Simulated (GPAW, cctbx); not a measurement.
# By hand: from a DFT structure factor to an extinction distance in Ti2AlC

Ti2AlC, P6_3/mmc (no. 194), a = 3.0684 Å, b = 3.0684 Å, c = 13.7438 Å, α = 90.00°, β = 90.00°, γ = 120.00°.

```
atom  mult.    x    y       z
 Ti1      4  1/3  2/3  0.0835
 Al1      2  1/3  2/3     3/4
  C1      2    0    0       0
```

The start was typed in with rough parameters and relaxed.

A DFT run (GPAW, PBE, 550 eV, 9×9×2 k-points (along the axes of the calculation cell), Fermi–Dirac width 0.1 eV) gives the static X-ray structure factor of 002 as 28.388 e for the conventional cell; superposed free atoms give 27.868 e. **Problem.** Find the Fourier component V of the crystal potential and the two-beam extinction distance at 300 kV in both cases.

## 1. Geometry

The cell volume is Ω = 112.06 Å³ and d(002) = 6.8719 Å, so g = 1/d = 0.1455 Å⁻¹.

## 2. The nuclei

Electrons feel nuclei as well as electrons, so the nuclear charges are summed with the same phases.

Phase sums Σ exp(2πi h·x), turned so that the total is real and positive: Ti +1.993, Al -2.000, C +2.000. Then F_Z = 22 × (+1.993) + 13 × (-2.000) + 6 × (+2.000) = 29.85 e. The electron term has the same sign for this reflection.

## 3. Mott–Bethe

Poisson's equation, term by term, gives V = (e/4πε₀)(F_Z − F)/(πΩg²), with e/4πε₀ = 14.3996 V Å.

The prefactor is 14.3996 × 6.8719²/(π × 112.06) = 1.93153 V per electron. Free atoms: (29.85 − 27.868) × 1.93153 = 3.835 V. Crystal: (29.85 − 28.388) × 1.93153 = 2.831 V. F changes by +1.87 % and V by -26.2 %: the same 0.52 e is measured against F_Z − F = 2.0 e in place of F = 27.9 e.

## 4. Extinction distance

In the two-beam case ξ = 1/(λU) with U = 2γm₀eV/h², that is ξ = 150.41 V Å²/(γλV).

At 300 kV, λ = 0.01969 Å and γ = 1.5871. Free atoms: ξ = 1255 Å. Crystal: ξ = 1700 Å. The thickness fringes go as sin²(πt/ξ), so the two patterns slip by a quarter of a period when t|1/ξ₁ − 1/ξ₀| = 1/4, at t ≈ 120 nm. Thermal motion, absorption and many-beam coupling, left out here, change a real pattern.

## 5. Answer

V(002) is 2.83 V against 3.84 V, and ξ is 1700 against 1255 Å. Limits: static atoms, two beams.

Measured cost of the runs behind these results (Ti2AlC), on shared hosts:

| program | run | level | atoms | k-mesh | cutoff | hardware | wall time |
| --- | --- | --- | --- | --- | --- | --- | --- |
| GPAW | relaxation | PBE | 8 | 9×9×2 | 670 eV | 4 MPI ranks of Intel Xeon Platinum 8259CL at 2.50GHz (Skylake/Cascade Lake) | 2.5 min |
| GPAW | SCF and density | PBE | 8 | 9×9×2 | 550 eV | 4 MPI ranks of Intel Xeon Platinum 8259CL at 2.50GHz (Skylake/Cascade Lake) | 63 s |
| cctbx | structure factors | – | – | – | – | 1 thread of Intel Xeon Platinum 8259CL at 2.50GHz (Skylake/Cascade Lake) | 0.48 s |

Each time is that of one step. Some steps read the files of earlier runs, which need not all be listed here.

[Outputs are excerpts: Python notices, other lines and further rows are left out; steps that failed or that the build refused (PBEsol, TPSS) are not shown.]

[Logs are printed without paths, hosts, clocks, repeated set-up lines and the standing remarks that a program may print on its own settings, such as how far it seeks lower states.]
